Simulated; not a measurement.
# Cu(111) / 3 layers graphene / Cu(111): current against voltage

Aim: the current through Cu(111) / 3 layers graphene / Cu(111) against voltage, with the density solved under bias.

Calculated with an electronic-structure code; plane-wave DFT, PBE+D3(BJ), PAW files; relaxation of a short slab with its lowest layers held, in the first sound run; inputs show where later runs differ.

### Step 1. Starting point

The cell holds 14 atoms: 8 Cu and 6 C. Its edges and angles: a = 2.556 Å, b = 2.556 Å, c = 40.623 Å, α = 90.0°, β = 90.0°, γ = 120.0°. It derives from C and Cu. Vacuum lies along c.

### Step 2. Relaxation of a short slab

The distances at the junction aren't known in advance. A short slab of four layers a side finds them cheaply; its lowest layers are held. D3(BJ) dispersion is added in case the barrier binds weakly; it also acts between the metal's atoms, where it tends to overbind.

input.yaml

```yaml
crystal:
  lattice:
    - [2.5561627297, 0.0, 0.0]
    - [-1.2780813649, 2.2137018601, 0.0]
    - [0.0, 0.0, 40.6225887747]
  atoms:
    - { symbol: Cu, position: [0.0, 0.0, 0.1477010742] }
    - { symbol: Cu, position: [0.3333333333, 0.6666666667, 0.1990788468] }
    - { symbol: Cu, position: [0.6666666667, 0.3333333333, 0.2504566195] }
    - { symbol: Cu, position: [0.0, 0.0, 0.3018343921] }
    - { symbol: C, position: [0.0, 0.0, 0.3806082983] }
    - { symbol: C, position: [0.3333333333, 0.6666666667, 0.3806082983] }
    - { symbol: C, position: [0.0, 0.0, 0.4630747314] }
    - { symbol: C, position: [0.6666666667, 0.3333333333, 0.4630747314] }
    - { symbol: C, position: [0.0, 0.0, 0.5455411646] }
    - { symbol: C, position: [0.3333333333, 0.6666666667, 0.5455411646] }
    - { symbol: Cu, position: [0.0, 0.0, 0.6243150708] }
    - { symbol: Cu, position: [0.3333333333, 0.6666666667, 0.6756928434] }
    - { symbol: Cu, position: [0.6666666667, 0.3333333333, 0.727070616] }
    - { symbol: Cu, position: [0.0, 0.0, 0.7784483887] }
kpoints:
  mp_grid: { grid: [11, 11, 1] }
hamiltonian:
  xc: pbe
  dispersion: d3bj
scf:
  occupations: { method: fermi_dirac, width: 0.1 }
relax:
  f_tol: 0.03
  max_steps: 80
  constraints: [{ sites: [0, 1] }]
output:
  write_potential: true
  write_density: true
  volumetric_format: npy
```

Command:

```
> dft run input.yaml --threads 4 --pin off --max-ram 15360MiB --backend cpu --events-out ev --progress --plain --runs-dir out
```

Numbers of over 12 decimals in the logs are rounded to 6 here.

What it wrote:

```text
Engine: dft, aarch64-unknown-linux-gnu
Pseudopotentials: kind: paw
Pseudopotential: Cu, paw, valence charge 19, recommended cutoff 420 eV (normal), Cu.paw
Pseudopotential: C, paw, valence charge 4, recommended cutoff 420 eV (normal), C.paw
Functional definition: PBE
  parameter kappa = 0.804
  parameter beta = 0.066725
  exchange = pbe_x(kappa = kappa, mu = beta*pi^2/3)
  correlation = pbe_c(beta = beta)
Crystal: 14 atoms, lattice volume = 229.866 Å³
Basis set: ecut = 420 eV, 4593 PW (Γ), exchange–correlation on 36×36×576 points (8 copies of the dense FFT grid, shifted against one another)
Bands: 106, of which v1, the nominal top of the filled ones, is band 88 counted from 1 (87 counted from 0)
Symmetry: 6 space group operations
Space group: P3m1 (ITA 156), of the structure as read, at distance tolerance 6.1e-5 Å
k-points: 16 of 121 (time reversal used)
Non-local potential: Cu, projectors of the file, l = 0: 3, l = 1: 2, l = 2: 3, l = 3: 1
Non-local potential: C, projectors of the file, l = 0: 2, l = 1: 2, l = 2: 1
PAW form: soft (Blöchl's): semilocal exchange-correlation on the pseudo side does not see the compensation charge
PAW one-centre angular grid: Cu, 590 points (default); XC on 64 Gauss nodes
PAW one-centre angular grid: C, 110 points (default); XC on 64 Gauss nodes
Initial density: superposition of atomic densities (neutral atoms: chi_scale 0, normalization atom), corrected by the library's trained network
Initial wavefunctions: pseudopotential atomic-orbital guess
Functional: x = pbe(κ = 0.804, μ = 0.219515), c = pbe(β = 0.066725)
SCF iter   1: F=—  HF=-54509.277782 eV  |F-HF|=—  |Δ(HF+E_count)|=         —  Δρ=2.89e-3  dr2=2.50e-1  ethr=1.77e-3  ⟨swp⟩=6.3  Hψ=6273  notcnv=0  defer=51
preconditioner: auto → LDOS  [metal: Δε(μ)=0.024 eV  Ē_g=9.193 eV  σ=0.100 eV  W_gap=0.06  n_scr=32 (ndim 8)  ℏωp=25.9 eV  f_vac=0.325  D(μ)=3.29/eV (n_scr^D=20)  β→1.0]
SCF iter   2: F=—  HF=-54509.278725 eV  |F-HF|=—  |Δ(HF+E_count)|=   9.43e-4  Δρ=4.11e-3  dr2=2.74e-2  ethr=1.42e-4  ⟨swp⟩=2.3  Hψ=2582  notcnv=0  defer=97
SCF iter   3: F=—  HF=-54509.276519 eV  |F-HF|=—  |Δ(HF+E_count)|=   2.21e-3  Δρ=3.59e-3  dr2=1.77e-2  ethr=1.56e-5  ⟨swp⟩=2.0  Hψ=2958  notcnv=0  defer=97
SCF iter   4: F=—  HF=-54509.273287 eV  |F-HF|=—  |Δ(HF+E_count)|=   3.23e-3  Δρ=5.36e-4  dr2=6.48e-4  ethr=1.01e-5  ⟨swp⟩=2.0  Hψ=2267  notcnv=0  defer=97
SCF iter   5: F=—  HF=-54509.273212 eV  |F-HF|=—  |Δ(HF+E_count)|=   7.49e-5  Δρ=3.23e-4  dr2=1.77e-4  ethr=3.68e-7  ⟨swp⟩=2.1  Hψ=2432  notcnv=0  defer=97
SCF iter   6: F=—  HF=-54509.273196 eV  |F-HF|=—  |Δ(HF+E_count)|=   1.64e-5  Δρ=1.27e-4  dr2=3.96e-5  ethr=1.01e-7  ⟨swp⟩=2.0  Hψ=2346  notcnv=0  defer=97
SCF iter   7: F=-54509.273198 eV  HF=-54509.273199 eV  |F-HF|=1.06e-6  |Δ(HF+E_count)|=   3.33e-6  Δρ=2.41e-5  dr2=2.71e-6  ethr=1.28e-8  ⟨swp⟩=11.7  Hψ=16366  notcnv=0
SCF 1 converged in 7 iterations: F = -54509.273198 eV  dr2 = 2.71e-6
  greatest PAW one-centre occupation: 1.000 electrons in one spin orbital (limit 2), on the Cu atom at site 10 (counted from 0), in its partial waves of l = 0
relax step   1: F+E_penalty+E_count = -54509.27319825 eV  Δ(F+E_penalty+E_count) = +0.000e0 eV  max|allowed force component| = 1.776e-1 eV/Å  Δτ_max = 0.0000 Å  (7 SCF iters, dr2 threshold 2.25e-5 eV, accepted)
Initial density: handed on by an earlier stage of this run
Initial wavefunctions: those handed on with the density
iter 1 solved again at ethr=5.63e-4 eV; its pass at ethr=3.10e-3 eV (dr2=9.91e-1 eV) is discarded
SCF iter   1: F=—  HF=-54509.575123 eV  |F-HF|=—  |Δ(HF+E_count)|=         —  Δρ=2.34e-2  dr2=1.01e0  ethr=5.63e-4  ⟨swp⟩=1.2  Hψ=6224  notcnv=0  defer=91
preconditioner: auto → LDOS  [metal: Δε(μ)=0.215 eV  Ē_g=9.253 eV  σ=0.100 eV  W_gap=0.44  n_scr=32 (ndim 8)  ℏωp=25.9 eV  f_vac=0.339  D(μ)=3.11/eV (n_scr^D=20)  β→1.0]
SCF iter   2: F=—  HF=-54509.481112 eV  |F-HF|=—  |Δ(HF+E_count)|=   9.40e-2  Δρ=1.44e-2  dr2=8.40e-1  ethr=5.63e-4  ⟨swp⟩=3.1  Hψ=3692  notcnv=0  defer=95
SCF iter   3: F=—  HF=-54509.328049 eV  |F-HF|=—  |Δ(HF+E_count)|=   1.53e-1  Δρ=1.21e-2  dr2=2.65e-1  ethr=4.77e-4  ⟨swp⟩=2.2  Hψ=2895  notcnv=0  defer=117
SCF iter   4: F=—  HF=-54509.289584 eV  |F-HF|=—  |Δ(HF+E_count)|=   3.85e-2  Δρ=1.73e-3  dr2=5.44e-3  ethr=1.51e-4  ⟨swp⟩=2.0  Hψ=2583  notcnv=0  defer=118
SCF iter   5: F=—  HF=-54509.290110 eV  |F-HF|=—  |Δ(HF+E_count)|=   5.26e-4  Δρ=7.70e-4  dr2=1.16e-3  ethr=3.09e-6  ⟨swp⟩=2.9  Hψ=2728  notcnv=0  defer=117
SCF iter   6: F=—  HF=-54509.290071 eV  |F-HF|=—  |Δ(HF+E_count)|=   3.91e-5  Δρ=4.90e-4  dr2=4.19e-4  ethr=6.60e-7  ⟨swp⟩=2.0  Hψ=2403  notcnv=0  defer=117
SCF iter   7: F=—  HF=-54509.290021 eV  |F-HF|=—  |Δ(HF+E_count)|=   4.96e-5  Δρ=7.40e-5  dr2=2.89e-5  ethr=2.38e-7  ⟨swp⟩=2.0  Hψ=2304  notcnv=0  defer=117
SCF iter   8: F=—  HF=-54509.290029 eV  |F-HF|=—  |Δ(HF+E_count)|=   7.49e-6  Δρ=6.35e-5  dr2=1.30e-5  ethr=1.64e-8  ⟨swp⟩=2.1  Hψ=2445  notcnv=0  defer=117
SCF iter   9: F=—  HF=-54509.290030 eV  |F-HF|=—  |Δ(HF+E_count)|=   1.58e-6  Δρ=2.27e-5  dr2=2.34e-6  ethr=7.36e-9  ⟨swp⟩=2.0  Hψ=2237  notcnv=0  defer=117
SCF iter  10: F=-54509.290030 eV  HF=-54509.290031 eV  |F-HF|=2.18e-7  |Δ(HF+E_count)|=   3.99e-7  Δρ=7.13e-6  dr2=3.69e-7  ethr=1.12e-9  ⟨swp⟩=10.2  Hψ=12763  notcnv=0
SCF 2 converged in 10 iterations: F = -54509.290030 eV  dr2 = 3.69e-7
relax step   2: F+E_penalty+E_count = -54509.29003034 eV  Δ(F+E_penalty+E_count) = -1.683e-2 eV  max|allowed force component| = 1.584e-1 eV/Å  Δτ_max = 0.1950 Å  (10 SCF iters, dr2 threshold 1.97e-6 eV, accepted)
SCF iter   1: F=—  HF=-54509.337058 eV  |F-HF|=—  |Δ(HF+E_count)|=         —  Δρ=8.22e-3  dr2=1.30e-1  ethr=7.60e-4  ⟨swp⟩=4.0  Hψ=3804  notcnv=0  defer=111
preconditioner: auto → LDOS  [metal: Δε(μ)=0.220 eV  Ē_g=9.275 eV  σ=0.100 eV  W_gap=0.46  n_scr=32 (ndim 8)  ℏωp=25.9 eV  f_vac=0.337  D(μ)=3.08/eV (n_scr^D=20)  β→1.0]
SCF iter   2: F=—  HF=-54509.323210 eV  |F-HF|=—  |Δ(HF+E_count)|=   1.38e-2  Δρ=6.19e-3  dr2=9.68e-2  ethr=7.39e-5  ⟨swp⟩=2.1  Hψ=3193  notcnv=0  defer=118
SCF iter   3: F=—  HF=-54509.310780 eV  |F-HF|=—  |Δ(HF+E_count)|=   1.24e-2  Δρ=6.20e-3  dr2=6.04e-2  ethr=5.50e-5  ⟨swp⟩=2.1  Hψ=3040  notcnv=0  defer=118
SCF iter   4: F=—  HF=-54509.301545 eV  |F-HF|=—  |Δ(HF+E_count)|=   9.23e-3  Δρ=1.45e-3  dr2=4.21e-3  ethr=3.43e-5  ⟨swp⟩=2.0  Hψ=2202  notcnv=0  defer=118
SCF iter   5: F=—  HF=-54509.300988 eV  |F-HF|=—  |Δ(HF+E_count)|=   5.57e-4  Δρ=6.61e-4  dr2=7.38e-4  ethr=2.39e-6  ⟨swp⟩=2.0  Hψ=2497  notcnv=0  defer=117
[...]
relax step   3: F+E_penalty+E_count = -54509.30096309 eV  Δ(F+E_penalty+E_count) = -1.093e-2 eV  max|allowed force component| = 4.420e-2 eV/Å  Δτ_max = 0.0754 Å  (8 SCF iters, dr2 threshold 1.57e-6 eV, accepted)
[...]
relax step   4: F+E_penalty+E_count = -54509.30226924 eV  Δ(F+E_penalty+E_count) = -1.306e-3 eV  max|allowed force component| = 6.468e-3 eV/Å  Δτ_max = 0.0483 Å  (10 SCF iters, accepted)
[...]
relax step   5: F+E_penalty+E_count = -54509.30460897 eV  Δ(F+E_penalty+E_count) = -2.340e-3 eV  max|allowed force component| = 4.016e-2 eV/Å  Δτ_max = 0.1568 Å  (12 SCF iters, accepted)
[...]
relax step   6: F+E_penalty+E_count = -54509.30620590 eV  Δ(F+E_penalty+E_count) = -1.597e-3 eV  max|allowed force component| = 4.565e-2 eV/Å  Δτ_max = 0.1287 Å  (12 SCF iters, accepted)
[...]
relax step   7: F+E_penalty+E_count = -54509.30730664 eV  Δ(F+E_penalty+E_count) = -1.101e-3 eV  max|allowed force component| = 2.497e-2 eV/Å  Δτ_max = 0.1801 Å  (11 SCF iters, dr2 threshold 2.08e-6 eV, accepted)
[...]
relax step   8: F+E_penalty+E_count = -54509.30730786 eV  Δ(F+E_penalty+E_count) = -1.219e-6 eV  max|allowed force component| = 2.494e-2 eV/Å  Δτ_max = 0.0000 Å  (4 SCF iters, accepted)
[...]
relax step   9: F+E_penalty+E_count = -54509.30673898 eV  Δ(F+E_penalty+E_count) = +5.689e-4 eV  max|allowed force component| = 4.398e-2 eV/Å  Δτ_max = 0.0789 Å  (11 SCF iters, rejected (line search))
SCF iter   1: F=—  HF=-54509.364158 eV  |F-HF|=—  |Δ(HF+E_count)|=         —  Δρ=9.97e-3  dr2=1.49e-1  ethr=9.95e-4  ⟨swp⟩=4.1  Hψ=4052  notcnv=0  defer=93
preconditioner: auto → LDOS  [metal: Δε(μ)=0.221 eV  Ē_g=9.302 eV  σ=0.100 eV  W_gap=0.47  n_scr=32 (ndim 8)  ℏωp=25.9 eV  f_vac=0.340  D(μ)=3.10/eV (n_scr^D=20)  β→1.0]
SCF iter   2: F=—  HF=-54509.334607 eV  |F-HF|=—  |Δ(HF+E_count)|=   2.96e-2  Δρ=6.82e-3  dr2=1.24e-1  ethr=8.45e-5  ⟨swp⟩=2.0  Hψ=3380  notcnv=0  defer=108
SCF iter   3: F=—  HF=-54509.323813 eV  |F-HF|=—  |Δ(HF+E_count)|=   1.08e-2  Δρ=7.95e-3  dr2=1.08e-1  ethr=7.06e-5  ⟨swp⟩=2.0  Hψ=3039  notcnv=0  defer=108
SCF iter   4: F=—  HF=-54509.309014 eV  |F-HF|=—  |Δ(HF+E_count)|=   1.48e-2  Δρ=2.13e-3  dr2=1.01e-2  ethr=6.14e-5  ⟨swp⟩=2.0  Hψ=2248  notcnv=0  defer=108
SCF iter   5: F=—  HF=-54509.307886 eV  |F-HF|=—  |Δ(HF+E_count)|=   1.13e-3  Δρ=9.48e-4  dr2=1.81e-3  ethr=5.74e-6  ⟨swp⟩=2.0  Hψ=2355  notcnv=0  defer=108
SCF iter   6: F=—  HF=-54509.307680 eV  |F-HF|=—  |Δ(HF+E_count)|=   2.06e-4  Δρ=2.25e-4  dr2=1.21e-4  ethr=1.03e-6  ⟨swp⟩=2.0  Hψ=2666  notcnv=0  defer=109
SCF iter   7: F=—  HF=-54509.307673 eV  |F-HF|=—  |Δ(HF+E_count)|=   6.98e-6  Δρ=4.96e-5  dr2=8.83e-6  ethr=6.88e-8  ⟨swp⟩=2.0  Hψ=2305  notcnv=0  defer=109
SCF iter   8: F=—  HF=-54509.307749 eV  |F-HF|=—  |Δ(HF+E_count)|=   7.62e-5  Δρ=2.98e-5  dr2=1.05e-6  ethr=5.02e-9  ⟨swp⟩=2.2  Hψ=2525  notcnv=0  defer=107
SCF iter   9: F=—  HF=-54509.307750 eV  |F-HF|=—  |Δ(HF+E_count)|=   1.47e-6  Δρ=8.54e-6  dr2=2.05e-7  ethr=5.98e-10  ⟨swp⟩=2.2  Hψ=2449  notcnv=0  defer=107
SCF iter  10: F=-54509.307751 eV  HF=-54509.307751 eV  |F-HF|=2.28e-8  |Δ(HF+E_count)|=   3.69e-7  Δρ=5.27e-6  dr2=9.33e-8  ethr=5.68e-11  ⟨swp⟩=9.9  Hψ=11999  notcnv=0
SCF 10 converged in 10 iterations: F = -54509.307751 eV  dr2 = 9.33e-8
relax step  10: F+E_penalty+E_count = -54509.30775076 eV  Δ(F+E_penalty+E_count) = -4.429e-4 eV  max|allowed force component| = 7.892e-3 eV/Å  Δτ_max = 0.0246 Å  (10 SCF iters, accepted)
NSCF: frozen V_eff on 16 k-points
the band table was solved once a step of the walk had ended and its energy, with any forces and stress, was formed, with the checks that follow a solve (8957 applications of the Hamiltonian). They found nothing against the state; the energy, forces and stress were not computed again (output.eigenvalues in the input reference)
WARN: The output density's exchange-correlation potential varies sharply where the density is thin. Do not read a vacuum level from v_tot or v_xc, or from such a field of the output density. On a cell that repeats whose density bears no net charge and no dipole along the vacuum's axis use v_es (v_loc + v_h of the components); under efield.dipole_correction with no amplitude use v_es + v_field, which holds any externa [...]
SCF converged after 10 iterations
Free energy (F): -54509.307751 eV
Harris-Foulkes:  -54509.307751 eV  (|F-HF|=2.28e-8)
Internal energy: -54509.205526 eV  (E = F + TS)
E sigma→0 (E₀):  -54509.256638 eV
Entropy (-TS):   -0.102225 eV (-7.302 meV/atom)
Fermi energy:    6.935707 eV
--- Per-component energies (eV) ---
  E_band       = -4401.626529
  E_kinetic    = 2926.970918
  E_local      = -293797.205336  (includes V_loc(G=0)·N_el)
  E_nonlocal   = 3286.550196
  E_hartree    = 144060.263554
  E_xc         = -996.595692
  E_vxc        = -1270.702836  (∫ρ·V_xc dr)
  E_paw        = -13905.066031  (= ΣΔE_a)
  E_vpaw       = -3667.743431  (= ΣTr[D̂ρ^β])
  E_aug_tail   = 0.002370  (compensation charges beyond the density's cutoff)
  E_ewald      = 103920.633335
  E_disp       = -4.758840  (pairwise vdW)
  E_smearing   = -0.102225  (= −TS)
  E_closure    = 0.000000  (closes the sum)
  Σ components = -54509.307751   (vs F -54509.307751, Δ=0.00e0)
--- Forces (eV/Å), atoms counted from 1 ---
  atom   1  Cu     0.00000000    -0.00000000     0.17081301
  atom   2  Cu    -0.00000000     0.00000000    -0.16992530
  atom   3  Cu    -0.00000000    -0.00000000     0.00026259
  atom   4  Cu    -0.00000000     0.00000000    -0.00276704
  atom   5  C     -0.00000000    -0.00000000    -0.00435238
  atom   6  C      0.00000000     0.00000000     0.00789159
  atom   7  C      0.00000000     0.00000000     0.00021981
  atom   8  C      0.00000000    -0.00000000    -0.00066398
  atom   9  C      0.00000000    -0.00000000     0.00394789
  atom  10  C      0.00000000     0.00000000    -0.00627615
  atom  11  Cu     0.00000000    -0.00000000    -0.00037312
  atom  12  Cu     0.00000000     0.00000000     0.00110134
  atom  13  Cu    -0.00000000    -0.00000000    -0.00057635
  atom  14  Cu    -0.00000000     0.00000000     0.00066800
  max |Σ_I F_I| component: 3.01e-5 eV/Å
--- Band table (eV; the first three rows and the last of 16) ---
  k-point 0: bands = [... 84 lower, 5.2466, 5.2466, 5.4066, 5.4066, 5.4175, 5.4175, 5.9803, 5.9987, ... 14 higher]
  k-point 1: bands = [... 84 lower, 5.2380, 5.2447, 5.2645, 5.2807, 5.4098, 5.4191, 6.4394, 6.4564, ... 14 higher]
  k-point 2: bands = [... 84 lower, 5.2325, 5.2387, 5.4178, 5.4238, 5.5952, 5.6097, 7.2625, 7.2763, ... 14 higher]
  k-point 15: bands = [... 84 lower, 7.0010, 7.0251, 7.3051, 9.4564, 9.4818, 9.7910, 9.8181, 10.4805, ... 14 higher]
--- Relaxed structure (10 steps of the walk, 9 accepted, 0 SCFs on fresh bases) ---
  F+E_penalty+E_count = -54509.30775076 eV   max|allowed force component| = 7.892e-3 eV/Å
  atoms:
    - { symbol: Cu, position: [-2.379049338447859e-17, 2.5112187459374582e-17, 0.147701] }
    - { symbol: Cu, position: [0.333333, 0.666667, 0.1990788468] }
    - { symbol: Cu, position: [0.666667, 0.333333, 0.249312] }
    - { symbol: Cu, position: [-2.6346257417413876e-17, 2.5112187459341305e-17, 0.299325] }
    - { symbol: C, position: [-3.2603157428988924e-17, 2.511218745925962e-17, 0.371957] }
    - { symbol: C, position: [0.333333, 0.666667, 0.371987] }
    - { symbol: C, position: [-3.202761033761653e-17, 2.5112187459267066e-17, 0.454988] }
    - { symbol: C, position: [0.666667, 0.333333, 0.454989] }
    - { symbol: C, position: [-3.1448323958813415e-17, 2.5112187459274597e-17, 0.538024] }
    - { symbol: C, position: [0.333333, 0.666667, 0.538002] }
    - { symbol: Cu, position: [-3.656082363517858e-17, 2.5112187459208037e-17, 0.611779] }
    - { symbol: Cu, position: [0.333333, 0.666667, 0.661811] }
    - { symbol: Cu, position: [0.666667, 0.333333, 0.712100] }
    - { symbol: Cu, position: [-4.0109382163508694e-17, 2.511218745916176e-17, 0.762428] }
```

Elapsed: 1.8 min, on 4 threads of Arm Neoverse V2, shared host; peak memory 0.97 GiB.

Relaxation path:

```
step  energy less that of the first step (eV)  largest force component (eV/Å)
   1                                   0.0000                          0.1776
   2                                  -0.0168                          0.1584
   3                                  -0.0278                          0.0442
   4                                  -0.0291                          0.0065
   5                                  -0.0314                          0.0402
   6                                  -0.0330                          0.0456
   7                                  -0.0341                          0.0250
   8                                  -0.0341                          0.0249
   9                                  -0.0335                          0.0440
  10                                  -0.0346                          0.0079
```

Relaxation step 9 was tried and not accepted.

The run keeps the 6 symmetry operations that it works with, so distortions that break them were not tested.

The atoms that moved most (Å):

```
atom     dx     dy      dz  length
Cu14  0.000  0.000  -0.651   0.651
Cu13  0.000  0.000  -0.608   0.608
Cu12  0.000  0.000  -0.564   0.564
Cu11  0.000  0.000  -0.509   0.509
  C5  0.000  0.000  -0.351   0.351
  C6  0.000  0.000  -0.350   0.350
  C7  0.000  0.000  -0.328   0.328
  C8  0.000  0.000  -0.328   0.328
```

Final coordinates:

```cif
data_structure
_symmetry_space_group_name_H-M 'P 1'
_symmetry_Int_Tables_number 1
_cell_length_a 2.5562
_cell_length_b 2.5562
_cell_length_c 40.6226
_cell_angle_alpha 90.000
_cell_angle_beta 90.000
_cell_angle_gamma 120.000
_cell_volume 229.87
loop_
_atom_site_label
_atom_site_type_symbol
_atom_site_fract_x
_atom_site_fract_y
_atom_site_fract_z
_atom_site_occupancy
Cu1 Cu 0.00000 0.00000 0.14770 1
Cu2 Cu 0.33333 0.66667 0.19908 1
Cu3 Cu 0.66667 0.33333 0.24931 1
Cu4 Cu 0.00000 0.00000 0.29933 1
C5 C 0.00000 0.00000 0.37196 1
C6 C 0.33333 0.66667 0.37199 1
C7 C 0.00000 0.00000 0.45499 1
C8 C 0.66667 0.33333 0.45499 1
C9 C 0.00000 0.00000 0.53802 1
C10 C 0.33333 0.66667 0.53800 1
Cu11 Cu 0.00000 0.00000 0.61178 1
Cu12 Cu 0.33333 0.66667 0.66181 1
Cu13 Cu 0.66667 0.33333 0.71210 1
Cu14 Cu 0.00000 0.00000 0.76243 1
```

Numbers from this step:

| Quantity | Value |
| --- | --- |
| free energy | -54509.3078 eV |
| energy at zero smearing | -54509.2566 eV |
| Fermi energy | 6.936 eV |

The largest force component on a free atom ends at 0.0079 eV/Å, under the tolerance of 0.03, after 10 steps.

(Part 1 of 2 ends here.)

[Logs are printed without paths, hosts, clocks, repeated set-up lines and the standing remarks that a program may print on its own settings, such as how far it seeks lower states.]

[Hosts, paths, dates, database ids (printed as entryN), source tags and the programs' standing remarks are cut or masked in the printed files.]
